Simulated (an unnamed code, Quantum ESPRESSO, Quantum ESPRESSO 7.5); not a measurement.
**Thickness dependence of 1T-SiSe2**

Wanted: polarisability and band edges of 1T-SiSe2, layer by layer.

Main program and level: Quantum ESPRESSO 7.5; plane-wave DFT, PBE, PseudoDojo norm-conserving pseudopotentials (geometry by the unnamed code with PAW datasets; geometry under PBE and PBE-D3(BJ)).

**1. Starting point**

The cell holds 3 atoms: 2 Se and 1 Si. Its edges and angles: a = 3.510 Å, b = 3.510 Å, c = 18.808 Å, α = 90.0°, β = 90.0°, γ = 120.0°. It derives from SiSe2. Vacuum lies along c.

This sheet is a model structure: its symmetry is held, and its stability is not tested here.

**2. Relaxation with the unnamed code, 1 layer**

A relaxation in the unnamed code fixes the structure of this slab for the runs on it.

Contents of input.yaml:

```yaml
crystal:
  lattice:
    - [3.51, 0.0, 0.0]
    - [-1.755, 3.0397491673, 0.0]
    - [0.0, 0.0, 18.8080497781]
  atoms:
    - { symbol: Se, position: [0.6666666667, 0.3333333333, 0.4519341506] }
    - { symbol: Si, position: [0.0, 0.0, 0.5] }
    - { symbol: Se, position: [0.3333333333, 0.6666666667, 0.5480658494] }
kpoints:
  mp_grid: { grid: [12, 12, 1] }
hamiltonian:
  xc: pbe
scf:
  occupations: { method: fermi_dirac, width: 0.05 }
  convergence: { dr2_threshold: 1.0e-08 }
efield:
  axis: 3
  dipole_correction: true
  ramp_position: 0.97
  ramp_width: 0.04
relax:
  f_tol: 0.01
  cell: { fix: [c, alpha, beta] }
output:
  write_potential: true
  write_density: true
  volumetric_format: npy
```

Command:

```
$ dft run input.yaml --threads 4 --pin off --max-ram 16384MiB --backend cpu --events-out ev --progress --plain --runs-dir out
```

Numbers of over 12 decimals in the logs are rounded to 6 here.

Output:

```text
Warning: relax.cell: scf.convergence.dr2_threshold = 1e-8 eV is looser than the 3e-10 eV advised for a relaxation that steers and ends on the stress (1e-10 eV for each atom of the cell: 3). What an SCF threshold leaves in a stress goes as its square root, and in the free energy as the threshold itself, and one threshold admits the most on a small cell: [figures from the program's tests cut] Set scf.convergence.dr2_threshold to 3e-10 eV or tighter. The threshold is an SCF's pass mark: one that does not reach it within its budget of iterations ends unconverged, or closes short of it on a stop that the run arms, and scf.convergence.dr2_threshold's page says what that costs each kind of run
Engine: dft, aarch64-unknown-linux-gnu
Pseudopotentials: kind: paw
Pseudopotential: Se, paw, valence charge 16, recommended cutoff 420 eV (normal), Se.paw
Pseudopotential: Si, paw, valence charge 4, recommended cutoff 420 eV (normal), Si.paw
Functional definition: PBE
  parameter kappa = 0.804
  parameter beta = 0.066725
  exchange = pbe_x(kappa = kappa, mu = beta*pi^2/3)
  correlation = pbe_c(beta = beta)
Crystal: 3 atoms, lattice volume = 200.673 Å³
Basis set: ecut = 420 eV, 3897 PW (Γ), exchange–correlation on 48×48×256 points (8 copies of the dense FFT grid, shifted against one another)
Bands: 22, of which v1, the nominal top of the filled ones, is band 18 counted from 1 (17 counted from 0)
Symmetry: 6 space group operations
k-points: 19 of 144 (time reversal used)
Non-local potential: Se, projectors of the file, l = 0: 2, l = 1: 2, l = 2: 3, l = 3: 1
Non-local potential: Si, projectors of the file, l = 0: 2, l = 1: 2, l = 2: 2
PAW form: soft (Blöchl's): semilocal exchange-correlation on the pseudo side does not see the compensation charge
PAW one-centre angular grid: Se, 590 points (default); XC on 64 Gauss nodes
PAW one-centre angular grid: Si, 110 points (default); XC on 64 Gauss nodes
Initial density: superposition of atomic densities (neutral atoms: chi_scale 0, normalization atom), corrected by the library's trained network
Initial wavefunctions: pseudopotential atomic-orbital guess
Functional: x = pbe(κ = 0.804, μ = 0.219515), c = pbe(β = 0.066725)
SCF iter   1: F=—  HF=-11571.200634 eV  |F-HF|=—  |Δ(HF+E_count)|=         —  Δρ=2.72e-3  dr2=1.39e-2  ethr=1.77e-3  p=-0.000 e·Å  D=-1.11e-4 V/Å  ΔV_dip=0.00 eV  dr2_dipole=1.58e-7  V_vac-E_F(+/−)=4.49/4.48 eV  ⟨swp⟩=8.5  Hψ=2528  notcnv=0
efield: sawtooth ramp at fractional position 0.9700 (set: `efield.ramp_position`, or a place that a band, a saddle search or an elastic batch's reference lends), width 0.0400; the density the first Hamiltonian is built on has a dipole p = -0.000 e·Å; the dipole correction subtracts the counter field D = -1.11e-4 V/Å, which shifts the + side's vacuum level by +0.00 eV against the − side's; the planar-averaged density in the ramp window peaks in size at 1.7e-5 e/Å³
preconditioner: auto → none  [insulator: Δε(μ)=1.001 eV  Ē_g=11.479 eV  σ=0.050 eV  W_gap=1.00  n_scr=12 (ndim 8)  ℏωp=10.5 eV  f_vac=0.706  D(μ)=0.00/eV (n_scr^D=0)  ε∞_Penn≈1.8]
SCF iter   2: F=—  HF=-11571.198035 eV  |F-HF|=—  |Δ(HF+E_count)|=   2.60e-3  Δρ=1.14e-3  dr2=1.86e-3  ethr=3.86e-5  p=0.000 e·Å  D=1.56e-4 V/Å  ΔV_dip=-0.00 eV  dr2_dipole=1.09e-6  V_vac-E_F(+/−)=4.46/4.46 eV  ⟨swp⟩=3.3  Hψ=911  notcnv=0
SCF iter   3: F=—  HF=-11571.199588 eV  |F-HF|=—  |Δ(HF+E_count)|=   1.55e-3  Δρ=4.28e-4  dr2=5.10e-4  ethr=5.17e-6  p=-0.001 e·Å  D=-7.88e-4 V/Å  ΔV_dip=0.01 eV  dr2_dipole=1.40e-5  V_vac-E_F(+/−)=4.54/4.53 eV  ⟨swp⟩=3.6  Hψ=820  notcnv=0
SCF iter   4: F=—  HF=-11571.199760 eV  |F-HF|=—  |Δ(HF+E_count)|=   1.72e-4  Δρ=1.67e-4  dr2=3.30e-4  ethr=1.42e-6  p=0.002 e·Å  D=1.75e-3 V/Å  ΔV_dip=-0.03 eV  dr2_dipole=7.40e-5  V_vac-E_F(+/−)=4.50/4.54 eV  ⟨swp⟩=2.6  Hψ=639  notcnv=0
SCF iter   5: F=—  HF=-11571.199719 eV  |F-HF|=—  |Δ(HF+E_count)|=   4.07e-5  Δρ=9.83e-5  dr2=6.51e-5  ethr=9.17e-7  p=-0.001 e·Å  D=-7.70e-4 V/Å  ΔV_dip=0.01 eV  dr2_dipole=1.32e-5  V_vac-E_F(+/−)=4.53/4.52 eV  ⟨swp⟩=2.0  Hψ=485  notcnv=0
SCF iter   6: F=—  HF=-11571.199739 eV  |F-HF|=—  |Δ(HF+E_count)|=   1.98e-5  Δρ=4.16e-5  dr2=3.60e-6  ethr=1.81e-7  p=-0.000 e·Å  D=-1.40e-4 V/Å  ΔV_dip=0.00 eV  dr2_dipole=3.40e-7  V_vac-E_F(+/−)=4.53/4.53 eV  ⟨swp⟩=2.1  Hψ=488  notcnv=0
SCF iter   7: F=—  HF=-11571.199729 eV  |F-HF|=—  |Δ(HF+E_count)|=   9.69e-6  Δρ=1.08e-5  dr2=2.84e-7  ethr=9.99e-9  p=-0.000 e·Å  D=-4.04e-5 V/Å  ΔV_dip=0.00 eV  dr2_dipole=1.36e-8  V_vac-E_F(+/−)=4.53/4.53 eV  ⟨swp⟩=2.8  Hψ=883  notcnv=0
SCF iter   8: F=—  HF=-11571.199729 eV  |F-HF|=—  |Δ(HF+E_count)|=   5.03e-7  Δρ=1.00e-5  dr2=3.19e-7  ethr=7.88e-10  p=-0.000 e·Å  D=-1.30e-5 V/Å  ΔV_dip=0.00 eV  dr2_dipole=3.46e-10  V_vac-E_F(+/−)=4.53/4.53 eV  ⟨swp⟩=3.0  Hψ=824  notcnv=0
SCF iter   9: F=—  HF=-11571.199729 eV  |F-HF|=—  |Δ(HF+E_count)|=   3.75e-7  Δρ=2.71e-6  dr2=2.67e-8  ethr=7.88e-10  p=-0.000 e·Å  D=-1.71e-5 V/Å  ΔV_dip=0.00 eV  dr2_dipole=4.80e-11  V_vac-E_F(+/−)=4.53/4.53 eV  ⟨swp⟩=2.0  Hψ=760  notcnv=0
SCF iter  10: F=-11571.199729 eV  HF=-11571.199729 eV  |F-HF|=1.46e-10  |Δ(HF+E_count)|=   3.26e-8  Δρ=2.01e-7  dr2=1.05e-10  ethr=2.78e-11  p=-0.000 e·Å  D=-1.64e-5 V/Å  ΔV_dip=0.00 eV  dr2_dipole=1.38e-12  V_vac-E_F(+/−)=4.53/4.53 eV  ⟨swp⟩=10.9  Hψ=3110  notcnv=0
SCF 1 converged in 10 iterations: F = -11571.199729 eV  dr2 = 1.05e-10
  greatest PAW one-centre occupation: 1.000 electrons in one spin orbital (limit 2), on the Se atom at site 0 (counted from 0), in its partial waves of l = 2
relax step   1: F+E_penalty+E_count = -11571.19972900 eV  Δ(F+E_penalty+E_count) = +0.000e0 eV  max|allowed force component| = 6.942e0 eV/Å  Δτ_max = 0.0000 Å  P = +12.230 GPa  Ω = 200.673 Å³  fix = [c, alpha, beta]  reactions: c +10.022 GPa  (10 SCF iters, accepted)
Crystal: 3 atoms, lattice volume = 205.607 Å³
Basis set: ecut = 420 eV, 3957 PW (Γ), exchange–correlation on 48×48×256 points (8 copies of the dense FFT grid, shifted against one another)
Initial density: handed on by an earlier stage of this run
Initial wavefunctions: those handed on with the density
iter 1 solved again at ethr=7.45e-4 eV; its pass at ethr=3.10e-3 eV (dr2=2.68e-1 eV) is discarded
SCF iter   1: F=—  HF=-11573.664191 eV  |F-HF|=—  |Δ(HF+E_count)|=         —  Δρ=8.00e-3  dr2=2.63e-1  ethr=7.45e-4  p=0.000 e·Å  D=1.94e-5 V/Å  ΔV_dip=-0.00 eV  dr2_dipole=1.33e-9  V_vac-E_F(+/−)=4.91/4.91 eV  ⟨swp⟩=1.2  Hψ=2948  notcnv=0
[...]
SCF iter   8: F=—  HF=-11574.716915 eV  |F-HF|=—  |Δ(HF+E_count)|=   1.78e-7  Δρ=4.91e-6  dr2=5.69e-8  ethr=3.53e-9  p=-0.000 e·Å  D=-1.87e-5 V/Å  ΔV_dip=0.00 eV  dr2_dipole=1.25e-8  V_vac-E_F(+/−)=5.69/5.69 eV  ⟨swp⟩=2.1  Hψ=516  notcnv=0
SCF iter   9: F=-11574.716915 eV  HF=-11574.716915 eV  |F-HF|=1.03e-8  |Δ(HF+E_count)|=   7.58e-9  Δρ=1.31e-6  dr2=9.50e-9  ethr=2.78e-11  p=-0.000 e·Å  D=-3.65e-6 V/Å  ΔV_dip=0.00 eV  dr2_dipole=2.49e-9  V_vac-E_F(+/−)=5.69/5.69 eV  ⟨swp⟩=10.0  Hψ=2720  notcnv=0
SCF 3 converged in 9 iterations: F = -11574.716915 eV  dr2 = 9.50e-9
relax step   3: F+E_penalty+E_count = -11574.71691495 eV  Δ(F+E_penalty+E_count) = -1.122e0 eV  max|allowed force component| = 1.773e0 eV/Å  Δτ_max = 0.1945 Å  P = +1.852 GPa  Ω = 204.323 Å³  energy of the carried Pulay correction = -1.406e-4 eV  fix = [c, alpha, beta]  reactions: c +3.597 GPa  (9 SCF iters, accepted)
[...]
relax step   4: F+E_penalty+E_count = -11574.92210207 eV  Δ(F+E_penalty+E_count) = -2.052e-1 eV  max|allowed force component| = 5.285e-1 eV/Å  Δτ_max = 0.1943 Å  P = +0.107 GPa  Ω = 193.933 Å³  energy of the carried Pulay correction = +2.664e-4 eV  fix = [c, alpha, beta]  reactions: c -1.297 GPa  (9 SCF iters, accepted)
[...]
relax step   5: F+E_penalty+E_count = -11574.96304285 eV  Δ(F+E_penalty+E_count) = -4.094e-2 eV  max|allowed force component| = 1.049e-1 eV/Å  Δτ_max = 0.0574 Å  P = +0.208 GPa  Ω = 199.585 Å³  energy of the carried Pulay correction = +4.240e-5 eV  fix = [c, alpha, beta]  reactions: c +0.243 GPa  (8 SCF iters, accepted)
[...]
relax step   6: F+E_penalty+E_count = -11574.96409087 eV  Δ(F+E_penalty+E_count) = -1.048e-3 eV  max|allowed force component| = 1.533e-2 eV/Å  Δτ_max = 0.0070 Å  P = -0.050 GPa  Ω = 200.752 Å³  energy of the carried Pulay correction = -3.061e-6 eV  fix = [c, alpha, beta]  reactions: c -0.033 GPa  (8 SCF iters, accepted)
[...]
relax step   7: F+E_penalty+E_count = -11574.96417247 eV  Δ(F+E_penalty+E_count) = -8.160e-5 eV  max|allowed force component| = 4.199e-4 eV/Å  Δτ_max = 0.0006 Å  P = -0.000 GPa  Ω = 200.437 Å³  energy of the carried Pulay correction = +9.174e-6 eV  fix = [c, alpha, beta]  reactions: c +0.003 GPa  (6 SCF iters, accepted)
Initial wavefunctions: pseudopotential atomic-orbital guess (no wavefunctions were taken with the density)
iter 1 solved again at ethr=3.99e-7 eV; its pass at ethr=3.10e-3 eV (dr2=1.44e-4 eV) is discarded
SCF iter   1: F=—  HF=-11574.964177 eV  |F-HF|=—  |Δ(HF+E_count)|=         —  Δρ=1.29e-6  dr2=4.57e-9  ethr=3.99e-7  p=-0.000 e·Å  D=-6.13e-6 V/Å  ΔV_dip=0.00 eV  dr2_dipole=8.79e-10  V_vac-E_F(+/−)=5.40/5.40 eV  ⟨swp⟩=4.1  Hψ=3571  notcnv=0
efield: sawtooth ramp at fractional position 0.9700 (set: `efield.ramp_position`, or a place that a band, a saddle search or an elastic batch's reference lends), width 0.0400; the density the first Hamiltonian is built on has a dipole p = -0.000 e·Å; the dipole correction subtracts the counter field D = -6.13e-6 V/Å, which shifts the + side's vacuum level by +0.00 eV against the − side's; the planar-averaged density in the ramp window peaks in size at 2.1e-6 e/Å³
eigensolver tolerance schedule: the retry pair's looser diagonalisation over-reported the residual by 31409.75 of it (diagonalisation noise at an unbounded share of the residual, at the tolerance the schedule requests for it); recorded, not acted on — ethr = c·dr2/N_el stays at c = 1.0e-1
preconditioner: auto → none  [insulator: Δε(μ)=0.492 eV  Ē_g=9.989 eV  σ=0.050 eV  W_gap=0.98  n_scr=12 (ndim 8)  ℏωp=10.5 eV  f_vac=0.657  D(μ)=0.02/eV (n_scr^D=0)  ε∞_Penn≈2.1]
SCF iter   2: F=—  HF=-11574.964165 eV  |F-HF|=—  |Δ(HF+E_count)|=   1.23e-5  Δρ=1.44e-6  dr2=3.32e-8  ethr=1.27e-11  p=0.000 e·Å  D=1.38e-5 V/Å  ΔV_dip=-0.00 eV  dr2_dipole=1.02e-8  V_vac-E_F(+/−)=5.40/5.40 eV  ⟨swp⟩=14.5  Hψ=3522  notcnv=0
SCF iter   3: F=-11574.964165 eV  HF=-11574.964165 eV  |F-HF|=3.02e-9  |Δ(HF+E_count)|=   4.32e-9  Δρ=6.74e-7  dr2=2.96e-9  ethr=1.27e-11  p=-0.000 e·Å  D=-5.85e-6 V/Å  ΔV_dip=0.00 eV  dr2_dipole=8.00e-10  V_vac-E_F(+/−)=5.40/5.40 eV  ⟨swp⟩=7.0  Hψ=2455  notcnv=0
SCF 8 converged in 3 iterations: F = -11574.964165 eV  dr2 = 2.96e-9
relax step   8: F+E_penalty+E_count = -11574.96416510 eV  Δ(F+E_penalty+E_count) = +7.371e-6 eV  max|allowed force component| = 4.177e-4 eV/Å  Δτ_max = 0.0000 Å  P = -0.003 GPa  Ω = 200.437 Å³  fix = [c, alpha, beta]  reactions: c +0.001 GPa  stress off target by 4.31e-3 GPa on what of the cell is left free  SCF on the basis re-selected at this cell (its energy is not comparable with the rows above)  (3 SCF iters)
basis re-selected at this cell: Δ(F+E_penalty+E_count) = +7.371e-6 eV, ΔP = -0.002 GPa vs the last step (what re-selecting the basis moved, of the pressure what is left beyond the Pulay correction that the steps carried, after the strain that the cell walked since its last selection, with what the two solves' SCF thresholds leave and, on support functions, any second-order correction that the steps lacked; it is no m [...]
SCF converged after 3 iterations
Free energy (F): -11574.964165 eV
Harris-Foulkes:  -11574.964165 eV  (|F-HF|=3.02e-9)
Internal energy: -11574.963839 eV  (E = F + TS)
E sigma→0 (E₀):  -11574.964002 eV
Entropy (-TS):   -0.000326 eV (-0.109 meV/atom)
Fermi energy:    -1.004052 eV
Dipole field:    D = 0.000032 V/Å  (p = 0.000036 e·Å, saw-weighted, corrected)
Work function:   Φ+ = 5.3955 eV   Φ− = 5.3961 eV
Levels:          The Fermi level and band energies are counted from a zero that moves with the ramp; work functions are not
--- Per-component energies (eV) ---
  E_band       = -1075.890702
  E_kinetic    = 279.834201
  E_local      = -23526.134240  (includes V_loc(G=0)·N_el)
  E_nonlocal   = -1167.895780
  E_hartree    = 11573.391852
  E_xc         = -264.387813
  E_vxc        = -244.254886  (∫ρ·V_xc dr)
  E_paw        = -4334.911223  (= ΣΔE_a)
  E_vpaw       = 435.778459  (= ΣTr[D̂ρ^β])
  E_aug_tail   = -0.001201  (compensation charges beyond the density's cutoff)
  E_efield     = 0.000000  (sawtooth field / dipole correction)
  E_vefield    = -0.000218  (∫n·V_field dr)
  E_ewald      = 5865.140365
  E_smearing   = -0.000326  (= −TS)
  E_closure    = 0.000000  (closes the sum)
  Σ components = -11574.964165   (vs F -11574.964165, Δ=0.00e0)
--- Forces (eV/Å), atoms counted from 1 ---
  atom   1  Se    -0.00000000     0.00000000    -0.00041613
  atom   2  Si     0.00000000    -0.00000000    -0.00000858
  atom   3  Se     0.00000000    -0.00000000     0.00041425
  max |Σ_I F_I| component: 1.05e-5 eV/Å
--- Stress (GPa, compression-positive) ---
       -0.004311       0.000000       0.000000
        0.000000      -0.004311      -0.000000
        0.000000      -0.000000       0.000988
  P = ⅓ Tr σ = -0.0025 GPa (-0.025 kbar)
--- Band table (eV; the first three rows and the last of 19) ---
  k-point 0: bands = [... 14 lower, -1.7792, -1.7792, -1.5868, -1.5868, 0.9663, 2.2260, 3.0636, 3.0636]
  k-point 1: bands = [... 14 lower, -2.6305, -2.2560, -1.9273, -1.3209, 1.5007, 2.5991, 3.0767, 3.2334]
  k-point 2: bands = [... 14 lower, -2.9058, -2.8619, -2.5311, -1.2756, 1.4354, 2.8444, 3.6931, 4.0406]
  k-point 18: bands = [... 14 lower, -5.9837, -5.5573, -2.4808, -2.4808, 0.7698, 4.2412, 4.2412, 5.2798]
--- Relaxed structure (7 steps of the walk, 7 accepted, 1 SCFs on fresh bases) ---
  F+E_penalty+E_count = -11574.96416510 eV   max|allowed force component| = 4.177e-4 eV/Å   (the final SCF, on the basis selected at the relaxed cell)
  cell:  # Å, volume = 200.4370 Å³
    - [3.507936, 0, 0]
    - [-1.753968, 3.037962, 0]
    - [0, 0, 18.8080497781]
  atoms:
    - { symbol: Se, position: [0.666667, 0.333333, 0.423609] }
    - { symbol: Si, position: [0, 0, 0.500000] }
    - { symbol: Se, position: [0.333333, 0.666667, 0.576391] }
```

It took 20 s on 4 threads of Arm Neoverse V1, shared host; peak memory 0.48 GiB.

Relaxation path:

```csv
step,energy less that of the first step (eV),largest force component (eV/Å),pressure (GPa),volume (Å³)
1,0.0000,6.9424,12.23,200.67
2,-2.3953,4.0476,5.62,205.61
3,-3.5172,1.7726,1.85,204.32
4,-3.7224,0.5285,0.11,193.93
5,-3.7633,0.1049,0.21,199.58
6,-3.7644,0.0153,-0.05,200.75
7,-3.7644,0.0004,0.00,200.44
8*,-3.7644,0.0004,0.00,200.44
```

Relaxation steps marked * repeat the geometry before them on a plane-wave basis chosen anew for their cell, so energy and pressure can jump there.

Forces are held to the 6 operations that the run works with; a distortion that breaks them can't arise in this run.

```csv
cell as run,before,after,change
a (Å),3.510,3.508,-0.1 %
b (Å),3.510,3.508,-0.1 %
```

The atoms that moved most (Å, along periodic axes as changes of fractional coordinates times the final cell, across vacuum about the mean position):

```csv
atom,dx,dy,dz,length
Se1,0.000,0.000,-0.533,0.533
Se3,0.000,0.000,0.533,0.533
```

Final coordinates:

```cif
data_structure
_symmetry_space_group_name_H-M 'P 1'
_symmetry_Int_Tables_number 1
_cell_length_a 3.5079
_cell_length_b 3.5079
_cell_length_c 18.8080
_cell_angle_alpha 90.000
_cell_angle_beta 90.000
_cell_angle_gamma 120.000
_cell_volume 200.44
loop_
_atom_site_label
_atom_site_type_symbol
_atom_site_fract_x
_atom_site_fract_y
_atom_site_fract_z
_atom_site_occupancy
Se1 Se 0.66667 0.33333 0.42361 1
Si2 Si 0.00000 0.00000 0.50000 1
Se3 Se 0.33333 0.66667 0.57639 1
```

Numbers from this step:

| Property | Result |
| --- | --- |
| free energy | -11574.9642 eV |
| energy at zero smearing | -11574.9640 eV |
| Fermi energy | -1.004 eV |
| gap by band count | 0.4923 eV |
| symmetry operations | 6 |
| dipole along the normal | 3.56e-5 e·Å |
| vacuum level at the upper face over a Fermi level inside the gap | 5.396 eV |
| vacuum level at the lower face over a Fermi level inside the gap | 5.396 eV |

(Part 1 of 7 ends here.)

[Logs are printed without paths, hosts, clocks, repeated set-up lines and the standing remarks that a program may print on its own settings, such as how far it seeks lower states.]

[Hosts, paths, dates, database ids (printed as entryN), source tags and the programs' standing remarks are cut or masked in the printed files.]

[Maps of the electrostatic potential energy from the unnamed code leave out the sawtooth potential of an applied field or a dipole correction, so their vacuum need not be flat; planar profiles and work functions include it.]
